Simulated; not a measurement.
# Sr on Ni(111): change of the work function, part 2 of 5

How does one ordered layer of Sr (fcc site) change the work function of Ni(111), and what dipole does each adsorbate carry?

Plane-wave DFT, RPBE, built-in PAW (the session's first sound run).

So far, work function, upper face (eV): step 2 (the clean slab) 4.91.

### Step 3. The covered slab

System of this step: Sr/Ni(111). The cell holds 17 atoms: 16 Ni and 1 Sr. Cell: a = 4.978 Å, b = 4.978 Å, c = 27.156 Å, α = 90.0°, β = 90.0°, γ = 60.0°. Vacuum lies along c.

The clean slab as it ended is repeated in the plane and the adsorbate is set on one face; the cell's size fixes the coverage, and the k-mesh shrinks with it to keep the sampling density about even. Adsorbate and upper layers relax, since the dipole depends on the height.

Contents of input.yaml:

```yaml
crystal:
  lattice:
    - [4.9780317395, 0.0, 0.0]
    - [2.4890158698, 4.3111019473, 0.0]
    - [0.0, 0.0, 27.1557649801]
  atoms:
    - { symbol: Ni, position: [0.0, 0.0, 0.3314213393], spin: 0.71 }
    - { symbol: Ni, position: [0.1666666667, 0.1666666667, 0.4062589639], spin: 0.72 }
    - { symbol: Ni, position: [0.3333333333, 0.3333333333, 0.4820788323], spin: 0.72 }
    - { symbol: Ni, position: [0.0, 0.0, 0.5571632167], spin: 0.71 }
    - { symbol: Ni, position: [0.0, 0.5, 0.3314213393], spin: 0.71 }
    - { symbol: Ni, position: [0.1666666667, 0.6666666667, 0.4062589639], spin: 0.72 }
    - { symbol: Ni, position: [0.3333333333, 0.8333333333, 0.4820788323], spin: 0.72 }
    - { symbol: Ni, position: [0.0, 0.5, 0.5571632167], spin: 0.71 }
    - { symbol: Ni, position: [0.5, 0.0, 0.3314213393], spin: 0.71 }
    - { symbol: Ni, position: [0.6666666667, 0.1666666667, 0.4062589639], spin: 0.72 }
    - { symbol: Ni, position: [0.8333333333, 0.3333333333, 0.4820788323], spin: 0.72 }
    - { symbol: Ni, position: [0.5, 0.0, 0.5571632167], spin: 0.71 }
    - { symbol: Ni, position: [0.5, 0.5, 0.3314213393], spin: 0.71 }
    - { symbol: Ni, position: [0.6666666667, 0.6666666667, 0.4062589639], spin: 0.72 }
    - { symbol: Ni, position: [0.8333333333, 0.8333333333, 0.4820788323], spin: 0.72 }
    - { symbol: Ni, position: [0.5, 0.5, 0.5571632167], spin: 0.71 }
    - { symbol: Sr, position: [0.1666666667, 0.1666666667, 0.6685786607] }
magnetization:
  spin_polarized: true
kpoints:
  mp_grid: { grid: [7, 7, 1] }
hamiltonian:
  xc: rpbe
scf:
  occupations: { method: fermi_dirac, width: 0.1 }
  convergence: { dr2_threshold: 1.0e-08 }
efield:
  axis: 3
  dipole_correction: true
  ramp_position: 0.97
  ramp_width: 0.06
relax:
  f_tol: 0.02
  max_steps: 60
  constraints: [{ sites: [0, 1, 4, 5, 8, 9, 12, 13] }]
output:
  bader: true
  dos: { projected: true, e_range: [-8, 4] }
  write_potential: true
  write_density: true
  volumetric_format: npy
  elf: true
```

Command:

```
$ dft run input.yaml --threads 8 --pin off --max-ram 12288MiB --backend cpu --events-out ev --progress --plain --runs-dir out
```

Numbers of over 12 decimals in the logs are rounded to 6 here.

What it wrote:

```text
[...]
Crystal: 17 atoms, lattice volume = 582.785 Å³
Basis set: ecut = 420 eV, 11389 PW (Γ), exchange–correlation on 72×72×384 points (8 copies of the dense FFT grid, shifted against one another)
Bands: 186, of which v1, the nominal top of the filled ones, is band 149 counted from 1 (148 counted from 0)
Symmetry: 6 space group operations
k-points: 8 of 49 (time reversal used)
[...]
Starting moments: Σ|m| = 11.44 μB on 16 of 17 sites
[...]
SCF iter   1: F=—  HF=-97049.705232 eV  |F-HF|=—  |Δ(HF+E_count)|=         —  Δρ=1.92e-2 (↑1.29e-2 ↓1.92e-2)  dr2=4.18e1  dr2_m=7.19e-1  M=11.621 μB ∫|m|=12.283 μB  β_m=1.00  ethr=3.10e-3  p=-0.000 e·Å  D=-1.85e-6 V/Å  ΔV_dip=0.00 eV  dr2_dipole=1.06e1  V_vac-E_F(+/−)=6.96/6.96 eV  ⟨swp⟩=9.3  Hψ=14298  notcnv=0  defer=239
[...]
SCF iter  22: F=-97063.641199 eV  HF=-97063.641199 eV  |F-HF|=1.50e-9  |Δ(HF+E_count)|=   4.90e-8  Δρ=9.40e-7 (↑6.75e-7 ↓9.40e-7)  dr2=7.99e-9  dr2_m=9.41e-10  M=10.184 μB ∫|m|=12.035 μB  ethr=2.05e-12  p=0.235 e·Å  D=7.30e-2 V/Å  ΔV_dip=-1.98 eV  dr2_dipole=2.06e-11  V_vac-E_F(+/−)=2.92/4.90 eV  ⟨swp⟩=16.1  Hψ=25905  notcnv=0
SCF 1 converged in 22 iterations: F = -97063.641199 eV  dr2 = 7.99e-9
[...]
relax step   1: F+E_penalty+E_count = -97063.64119878 eV  Δ(F+E_penalty+E_count) = +0.000e0 eV  max|allowed force component| = 9.739e-1 eV/Å  Δτ_max = 0.0000 Å  (22 SCF iters, accepted)
[...]
SCF iter  17: F=-97063.797391 eV  HF=-97063.797391 eV  |F-HF|=3.96e-9  |Δ(HF+E_count)|=   1.21e-9  Δρ=4.17e-7 (↑1.38e-7 ↓4.17e-7)  dr2=4.03e-9  dr2_m=1.57e-10  M=10.065 μB ∫|m|=11.923 μB  ethr=3.36e-12  p=0.242 e·Å  D=7.52e-2 V/Å  ΔV_dip=-2.04 eV  dr2_dipole=8.20e-10  V_vac-E_F(+/−)=2.85/4.90 eV  ⟨swp⟩=7.0  Hψ=17698  notcnv=0
SCF 2 converged in 17 iterations: F = -97063.797391 eV  dr2 = 4.03e-9
[...]
relax step   2: F+E_penalty+E_count = -97063.79739077 eV  Δ(F+E_penalty+E_count) = -1.562e-1 eV  max|allowed force component| = 8.310e-1 eV/Å  Δτ_max = 0.1634 Å  (17 SCF iters, accepted)
SCF iter   1: F=—  HF=-97063.924755 eV  |F-HF|=—  |Δ(HF+E_count)|=         —  Δρ=4.32e-3 (↑2.11e-3 ↓4.32e-3)  dr2=2.75e-1  dr2_m=2.45e-2  M=9.928 μB ∫|m|=11.800 μB  β_m=1.00  ethr=4.73e-4  p=0.242 e·Å  D=7.52e-2 V/Å  ΔV_dip=-2.04 eV  dr2_dipole=2.53e-3  V_vac-E_F(+/−)=2.86/4.91 eV  ⟨swp⟩=6.9  Hψ=8652  notcnv=0  defer=232
[...]
SCF iter  16: F=-97063.900391 eV  HF=-97063.900391 eV  |F-HF|=3.67e-9  |Δ(HF+E_count)|=   2.56e-8  Δρ=6.97e-7 (↑4.19e-7 ↓6.97e-7)  dr2=3.82e-9  dr2_m=6.88e-10  M=9.959 μB ∫|m|=11.818 μB  ethr=1.00e-12  p=0.255 e·Å  D=7.93e-2 V/Å  ΔV_dip=-2.15 eV  dr2_dipole=1.97e-10  V_vac-E_F(+/−)=2.74/4.90 eV  ⟨swp⟩=12.6  Hψ=21963  notcnv=0
SCF 3 converged in 16 iterations: F = -97063.900391 eV  dr2 = 3.82e-9
[...]
relax step   3: F+E_penalty+E_count = -97063.90039145 eV  Δ(F+E_penalty+E_count) = -1.030e-1 eV  max|allowed force component| = 6.476e-1 eV/Å  Δτ_max = 0.1409 Å  (16 SCF iters, accepted)
[...]
relax step   4: F+E_penalty+E_count = -97063.98801879 eV  Δ(F+E_penalty+E_count) = -8.763e-2 eV  max|allowed force component| = 1.905e-1 eV/Å  Δτ_max = 0.1949 Å  (19 SCF iters, accepted)
[...]
relax step   5: F+E_penalty+E_count = -97063.99658427 eV  Δ(F+E_penalty+E_count) = -8.565e-3 eV  max|allowed force component| = 2.736e-2 eV/Å  Δτ_max = 0.0450 Å  (17 SCF iters, accepted)
SCF iter   1: F=—  HF=-97063.996978 eV  |F-HF|=—  |Δ(HF+E_count)|=         —  Δρ=2.57e-4 (↑1.53e-4 ↓2.57e-4)  dr2=1.86e-3  dr2_m=5.47e-5  M=9.814 μB ∫|m|=11.636 μB  β_m=1.00  ethr=1.17e-5  p=0.281 e·Å  D=8.74e-2 V/Å  ΔV_dip=-2.37 eV  dr2_dipole=7.50e-4  V_vac-E_F(+/−)=2.53/4.90 eV  ⟨swp⟩=3.0  Hψ=5380  notcnv=0  defer=237
[...]
SCF iter  15: F=-97063.996986 eV  HF=-97063.996986 eV  |F-HF|=4.07e-10  |Δ(HF+E_count)|=   3.93e-9  Δρ=3.43e-7 (↑1.54e-7 ↓3.43e-7)  dr2=1.76e-9  dr2_m=1.50e-10  M=9.814 μB ∫|m|=11.637 μB  ethr=2.37e-12  p=0.280 e·Å  D=8.70e-2 V/Å  ΔV_dip=-2.36 eV  dr2_dipole=1.37e-10  V_vac-E_F(+/−)=2.53/4.90 eV  ⟨swp⟩=7.0  Hψ=17397  notcnv=0
SCF 6 converged in 15 iterations: F = -97063.996986 eV  dr2 = 1.76e-9
relax step   6: F+E_penalty+E_count = -97063.99698622 eV  Δ(F+E_penalty+E_count) = -4.020e-4 eV  max|allowed force component| = 5.138e-3 eV/Å  Δτ_max = 0.0120 Å  (15 SCF iters, accepted)
NSCF: frozen V_eff on 8 k-points
[...]
SCF converged after 15 iterations
Magnetization: 9.8135 μB (153.9068 up, 144.0932 down)
Absolute magnetization: 11.6496 μB (∫|ρ↑−ρ↓|, with the PAW one-centre terms)
[...]
Per-site moments (μB) at R_I (Å): [(0.716302, 1.026719), (0.723460, 1.026719), (0.684710, 1.020650), (0.505078, 1.013796), (0.716302, 1.026719), (0.717828, 1.023421), (0.684710, 1.020650), (0.505078, 1.013796), (0.716302, 1.026719), (0.717828, 1.023421), (0.684710, 1.020650), (0.505078, 1.013796), (0.712949, 1.026719), (0.717828, 1.023421), (0.677561, 1.023421), (0.580719, 1.028977), (-0.021864, 1.195493)]
Free energy (F): -97063.996986 eV
[...]
Internal energy: -97063.058333 eV  (E = F + TS)
E sigma→0 (E₀):  -97063.527660 eV
Entropy (-TS):   -0.938653 eV (-55.215 meV/atom)
Fermi energy:    3.748529 eV
Dipole field:    D = 0.087038 V/Å  (p = 0.280322 e·Å, saw-weighted, corrected)
Work function:   Φ+ = 2.5322 eV   Φ− = 4.8958 eV
[...]
--- Forces (eV/Å), atoms counted from 1 ---
  atom   1  Ni     0.00472597     0.00272854    -0.02739902
  atom   2  Ni     0.00000000    -0.00000000     0.11106269
  atom   3  Ni    -0.00011215    -0.00006475     0.00085329
  atom   4  Ni    -0.00072861    -0.00042066    -0.00097424
  atom   5  Ni    -0.00000000    -0.00545708    -0.02739902
  atom   6  Ni     0.04416755    -0.02550015    -0.00683716
  atom   7  Ni     0.00000000     0.00012951     0.00085329
  atom   8  Ni     0.00000000     0.00084133    -0.00097424
  atom   9  Ni    -0.00472597     0.00272854    -0.02739902
  atom  10  Ni     0.00000000     0.05100029    -0.00683716
  atom  11  Ni     0.00011215    -0.00006475     0.00085329
  atom  12  Ni     0.00072861    -0.00042066    -0.00097424
  atom  13  Ni    -0.00000000    -0.00000000    -0.01368252
  atom  14  Ni    -0.04416755    -0.02550015    -0.00683716
  atom  15  Ni    -0.00000000     0.00000000     0.00033484
  atom  16  Ni    -0.00000000    -0.00000000     0.00019181
  atom  17  Sr     0.00000000     0.00000000     0.00513829
  max |Σ_I F_I| component: 2.63e-5 eV/Å
--- Band table (eV; the first three rows and the last of 16) ---
  k-point 0 ↑: bands = [... 145 lower, 3.2157, 3.3042, 3.3042, 3.3045, 3.3985, 3.4162, 3.4162, 3.4323, ... 33 higher]
  k-point 1 ↑: bands = [... 145 lower, 3.1571, 3.1886, 3.1888, 3.2247, 3.2627, 3.2827, 3.3465, 3.4979, ... 33 higher]
  k-point 2 ↑: bands = [... 145 lower, 3.0805, 3.0994, 3.1089, 3.1190, 3.1429, 3.1853, 3.1937, 3.2168, ... 33 higher]
  k-point 7 ↓: bands = [... 145 lower, 3.7888, 3.8017, 3.8169, 3.8413, 3.8653, 3.8851, 3.8930, 3.9137, ... 33 higher]
--- Relaxed structure (6 steps of the walk, 6 accepted, 0 SCFs on fresh bases) ---
  F+E_penalty+E_count = -97063.99698622 eV   max|allowed force component| = 5.138e-3 eV/Å
  atoms:
    - { symbol: Ni, position: [-1.7959490104491818e-17, -1.7959490104491818e-17, 0.331421] }
    - { symbol: Ni, position: [0.166667, 0.166667, 0.406259] }
    - { symbol: Ni, position: [0.334318, 0.334318, 0.482631] }
    - { symbol: Ni, position: [-0.00209778, -0.00209778, 0.556684] }
    - { symbol: Ni, position: [0.0, 0.500000, 0.331421] }
    - { symbol: Ni, position: [0.166667, 0.666667, 0.406259] }
    - { symbol: Ni, position: [0.334318, 0.831363, 0.482631] }
    - { symbol: Ni, position: [-0.00209778, 0.504196, 0.556684] }
    - { symbol: Ni, position: [0.500000, -1.7959490104491818e-17, 0.331421] }
    - { symbol: Ni, position: [0.666667, 0.166667, 0.406259] }
    - { symbol: Ni, position: [0.831363, 0.334318, 0.482631] }
    - { symbol: Ni, position: [0.504196, -0.00209778, 0.556684] }
    - { symbol: Ni, position: [0.500000, 0.500000, 0.331421] }
    - { symbol: Ni, position: [0.666667, 0.666667, 0.406259] }
    - { symbol: Ni, position: [0.833333, 0.833333, 0.480736] }
    - { symbol: Ni, position: [0.500000, 0.500000, 0.562730] }
    - { symbol: Sr, position: [0.166667, 0.166667, 0.648981] }
--- Bader charges: 17 sites ---
  site symbol  charge [e]  shift [e]    m [muB]
     0     Ni     -0.0256     0.0001     0.6674
     1     Ni      0.0333     0.0002     0.6797
     2     Ni      0.0184     0.0001     0.6435
     3     Ni     -0.2596     0.0002     0.4531
     4     Ni     -0.0256     0.0001     0.6674
     5     Ni      0.0262     0.0001     0.6743
     6     Ni      0.0184     0.0001     0.6435
     7     Ni     -0.2596     0.0002     0.4531
     8     Ni     -0.0256     0.0001     0.6674
     9     Ni      0.0262     0.0001     0.6743
    10     Ni      0.0184     0.0001     0.6435
    11     Ni     -0.2597     0.0002     0.4531
    12     Ni     -0.0269     0.0002     0.6645
    13     Ni      0.0262     0.0001     0.6743
    14     Ni      0.0062     0.0000     0.6377
    15     Ni     -0.2791     0.0003     0.5258
    16     Sr      0.9884     0.0000    -0.0092
  estimated error of the sums over rays = 4.4e-4 e
```

Elapsed: 3.3 min, on 8 threads of Intel Xeon 6975P-C (Granite Rapids), shared host; peak memory 5.1 GiB.

The steps of the relaxation:

```csv
step,energy less that of the first step (eV),largest force component (eV/Å)
1,0.0000,0.9739
2,-0.1562,0.8310
3,-0.2592,0.6476
4,-0.3468,0.1905
5,-0.3554,0.0274
6,-0.3558,0.0051
```

The run keeps the 6 symmetry operations that it works with, so distortions that break them were not tested.

The atoms that moved most (Å):

```csv
atom,dx,dy,dz,length
Sr17,0.000,0.000,-0.532,0.532
Ni16,0.000,0.000,0.151,0.151
Ni15,0.000,0.000,-0.036,0.036
Ni4,-0.016,-0.009,-0.013,0.022
Ni12,0.016,-0.009,-0.013,0.022
Ni8,0.000,0.018,-0.013,0.022
Ni11,-0.007,0.004,0.015,0.017
Ni7,0.000,-0.008,0.015,0.017
```

Numbers from this step:

* energy at zero smearing: -97063.5277 eV
* total moment: 9.814 μB
* work function, upper face: 2.532 eV
* work function, lower face: 4.896 eV
* dipole along the normal: 0.2803 e·Å
* step between the vacuum levels: -2.364 eV

Running mean over 2.032 Å of the planar mean; the ramp of the sawtooth is left out. The electron's electrostatic potential energy less the Fermi level by z:

```csv
z (Å),electron's electrostatic potential energy less the Fermi level (eV)
4,4.90
5,4.89
6,4.84
7,4.20
8,-3.33
9,-10.1
10,-10.4
11,-10.4
12,-10.1
13,-10.4
14,-10.0
15,-10.1
16,-6.48
17,-3.62
18,-4.79
19,-0.306
20,1.88
21,2.38
22,2.50
23,2.53
24,2.53
```

The density of states has structure finer than the step of the table below, so its rows give means over 0.25 eV, whole bins alone (the curve runs from -8 to 1.98 eV). Peaks (eV: height): total -2.050: 62.7, -1.860: 63.5, -1.560: 84.2, -1.230: 60.3, -0.930: 85.3, -0.780: 65.3, -0.600: 83.1; up -2.470: 28.6, -2.260: 31.1, -2.050: 44.8, -1.560: 42.8, -1.080: 32.8, -0.780: 42.3, -0.600: 55.7; down -1.860: 35.5, -1.560: 41.3, -1.410: 31.8, -0.930: 60.2, -0.630: 36.1, -0.480: 30.6, 0.120: 54.0.

Table of density of states by energy, zero at the Fermi level; means over each step; values in states/eV a cell:

```csv
energy (eV),total,up,down
-7.75,0.876,0.436,0.441
-7.50,0.942,0.472,0.470
-7.25,1.40,0.634,0.763
-7.00,2.08,1.05,1.03
-6.75,2.15,0.968,1.18
-6.50,1.84,0.963,0.879
-6.25,2.89,1.46,1.44
-6.00,1.17,0.629,0.538
-5.75,1.91,0.735,1.17
-5.50,5.00,2.56,2.45
-5.25,3.67,1.87,1.79
-5.00,2.52,1.39,1.13
-4.75,8.50,5.23,3.27
-4.50,10.7,6.57,4.16
-4.25,9.52,7.51,2.02
-4.00,21.6,12.4,9.15
-3.75,21.5,15.0,6.51
-3.50,20.1,10.7,9.42
-3.25,26.6,14.0,12.7
-3.00,23.6,11.8,11.8
-2.75,29.7,16.6,13.1
-2.50,37.3,21.9,15.3
-2.25,42.1,27.3,14.8
-2.00,49.9,29.9,20.0
-1.75,38.3,15.1,23.2
-1.50,49.5,20.1,29.4
-1.25,42.6,23.7,18.9
-1.00,51.3,26.7,24.6
-0.75,53.9,36.3,17.6
-0.50,45.2,19.5,25.7
-0.25,25.8,3.77,22.0
0.00,29.9,2.90,27.0
0.25,27.9,4.12,23.8
0.50,7.64,4.11,3.53
0.75,9.72,2.95,6.77
1.00,7.67,3.57,4.11
1.25,6.59,3.57,3.02
1.50,9.78,4.59,5.19
1.75,7.61,1.90,5.70
```

Projected DOS per atom over height of the atomic layer and energy from the Fermi level. Layers: Ni4 Ni4 Ni4 Ni4 Sr from below.

Values in states/eV, 22 rows by 5 columns, each cell a mean:
```
0.25 0.23 0.22 0.25 0.14
0.28 0.23 0.26 0.28 0.13
0.38 0.35 0.37 0.40 0.31
0.87 0.85 0.85 0.78 0.51
1.82 1.75 1.65 1.65 0.62
2.64 2.25 2.65 3.21 0.34
3.28 2.60 2.49 3.01 0.12
3.56 2.57 2.75 2.81 0.24
2.94 2.27 2.26 3.29 0.61
2.48 2.40 2.31 2.72 0.36
1.54 1.88 1.88 1.77 0.06
1.29 1.65 1.71 1.25 0.01
0.96 1.64 1.53 0.94 0.02
0.66 1.27 1.15 0.58 0.03
0.45 0.77 0.71 0.42 0.05
0.17 0.19 0.19 0.17 0.03
0.22 0.29 0.28 0.23 0.03
0.07 0.12 0.11 0.07 0.01
0.11 0.17 0.16 0.12 0.01
0.09 0.16 0.15 0.10 0.01
0.05 0.11 0.10 0.05 0.01
0.02 0.09 0.08 0.02 0.00
```
Columns: height of the atomic layer (Å) from 9 to 17.6 (not evenly spaced); rows upwards: energy from the Fermi level (eV) from -7.96 to 1.95.

Projected DOS per atom, spin up over height of the atomic layer and energy from the Fermi level. Layers: Ni4 Ni4 Ni4 Ni4 Sr from below.

Ten even steps from '0' (0.00 states/eV) to '9' (2.10 states/eV), each cell a mean:
```
00000
00000
00000
00011
00001
45661
97790
75660
74571
87680
45540
33430
25420
23310
12210
00000
00000
00000
00000
00000
00000
00000
```
Columns: height of the atomic layer (Å) from 9 to 17.6 (not evenly spaced); rows upwards: energy from the Fermi level (eV) from -7.96 to 1.95.

Projected DOS per atom, spin down over height of the atomic layer and energy from the Fermi level. Layers: Ni4 Ni4 Ni4 Ni4 Sr from below.

Ten even steps from '0' (0.00 states/eV) to '9' (2.02 states/eV), each cell a mean:
```
00000
00000
11110
33321
87771
85680
54450
96770
66581
34441
33330
24420
12210
12210
01100
00000
00000
00000
00000
00000
00000
00000
```
Columns: height of the atomic layer (Å) from 9 to 17.6 (not evenly spaced); rows upwards: energy from the Fermi level (eV) from -7.96 to 1.95.

Site moment by atom:

```csv
atom,site moment (μB)
Ni1,0.716
Ni2,0.723
Ni3,0.685
Ni4,0.505
Ni5,0.716
Ni6,0.718
Ni7,0.685
Ni8,0.505
Ni9,0.716
Ni10,0.718
Ni11,0.685
Ni12,0.505
Ni13,0.713
Ni14,0.718
Ni15,0.678
Ni16,0.581
Sr17,-0.022
```

Spin density in the ca plane at fractional y = 0.167, with atoms of Ni and Sr within 0.2 Å of it.

Ten even steps from '0' (0.0 e/Å³) to '9' (2.2 e/Å³), each cell a mean:
```
00000000000000000000000000000000000000000000
00000000000000000000000000000000000000000000
00000001000000000000000000000000000000000000
00000027300000000000000000000000000000000000
00000038300000000000000000000000000000000000
00000001000000000000000000000000000000000000
00000000000000000000000000000000000000000000
00000000000000000000000000000000000000000000
00000000000000000000000000000000000000000000
00000013100000000000000000000000000000000000
00000039400000000000000000000000000000000000
00000014200000000000000000000000000000000000
00000000000000000000000000000000000000000000
```
Columns run along c (16.0 Å, from fractional 0.31 to 0.90 of the cell), rows up along a (5.0 Å). Atoms in or near the plane, at fractional coordinates: Ni at (0.41, 0.17), Ni at (0.41, 0.67), Sr at (0.65, 0.17).

Valence density in the ca plane at fractional y = 0.167, with atoms of Ni and Sr within 0.2 Å of it. It is the smooth field of the valence electrons, not physical close to the nuclei.

Values in e/Å³, 7 rows by 16 columns, each cell a mean:
```
 1  0  0  0  1  1  1  1  0  0  0  0  0  0  0  0
 0  0  8  2  0  0  0  0  0  0  0  0  0  0  0  0
 0  0 18  4  0  0  0  0  0  0  0  0  0  0  0  0
 1  0  1  0  1  0  1  0  0  0  0  0  0  0  0  0
 1  0  1  0  1  0  1  0  0  1  0  0  0  0  0  0
 0  0 20  4  0  0  0  0  1  2  0  0  0  0  0  0
 0  0  6  1  0  0  0  0  1  2  0  0  0  0  0  0
```
Columns run along c (16.0 Å, from fractional 0.31 to 0.90 of the cell), rows up along a (5.0 Å). Atoms in or near the plane, at fractional coordinates: Ni at (0.41, 0.17), Ni at (0.41, 0.67), Sr at (0.65, 0.17).

Electrostatic potential energy in the ca plane at fractional y = 0.167, with atoms of Ni and Sr within 0.2 Å of it. With pseudopotentials it is smooth inside the atoms' cores, unlike the true potential.

Ten even steps from '0' (-58 eV) to '9' (7 eV), each cell a mean:
```
75579999999865799756899988889999999999999999
86689988899866799766899999999999999999999999
98899843479988899988999999999999999999999999
99999610059999999999999999999999999999999999
99999500059999999999999999999999999999999999
98899742379988999988999999999999999999999999
86689987899876799867899999999999999999999999
75589999999865799756899988889999999999999999
87789976789977899877999854478999999999999999
99999720269999999999998510037899999999999999
99999500048999999999998400017899999999999999
99999610169999999999998500037899999999999999
87789865689987899878999752368999999999999999
```
Columns run along c (16.0 Å, from fractional 0.31 to 0.90 of the cell; values clipped at the 3rd and 97th percentile), rows up along a (5.0 Å). Atoms in or near the plane, at fractional coordinates: Ni at (0.41, 0.17), Ni at (0.41, 0.67), Sr at (0.65, 0.17).

The relaxation took 6 steps and lowered the energy by 0.36 eV; the largest force on the free atoms ends at 0.0051 eV/Å.

By hand: a sheet of dipoles makes a step −p/(ε₀A) in the electron's potential. With e/ε₀ = 180.95 V·Å, p = 0.2803 e·Å and A = 21.46 Å², that is −180.95 × (0.2803) / 21.46 = -2.364 eV, and the two vacuum levels of the run differ by -2.364 eV.

The covered face has 2.53 eV, -2.38 eV against the clean one; the bare back face has moved by -0.01 eV, a measure of how thin the slab is.

### Step 4. Work function against coverage

This step: plane-wave DFT, RPBE, built-in PAW; work function against coverage.

The runs are now put side by side.

This step gave:

```
work function of the clean face     : 4.909 eV
largest change of the work function : -2.377 eV
```

The work function of the covered face by coverage:

```csv
coverage (adsorbates/nm²),work function of the covered face (eV)
0.00,4.91
4.66,2.53
```

The dipole per adsorbate comes from the change of the cell's dipole. Coverage, by row:

```csv
coverage (1/nm²),coverage (ML),work function (eV),change (eV),"dipole per adsorbate, positive end outwards (debye)",mean height of the added atoms over the highest substrate atom (Å)
4.66,0.25,2.532,-2.377,1.347,2.342
```

(Continued in part 3 of 5.)

[Logs are printed without paths, hosts, clocks, repeated set-up lines and the standing remarks that a program may print on its own settings, such as how far it seeks lower states.]

[Hosts, paths, dates, database ids (printed as entryN), source tags and the programs' standing remarks are cut or masked in the printed files.]

[Maps of the electrostatic potential energy from the program leave out the sawtooth potential of an applied field or a dipole correction, so their vacuum need not be flat; planar profiles and work functions include it.]
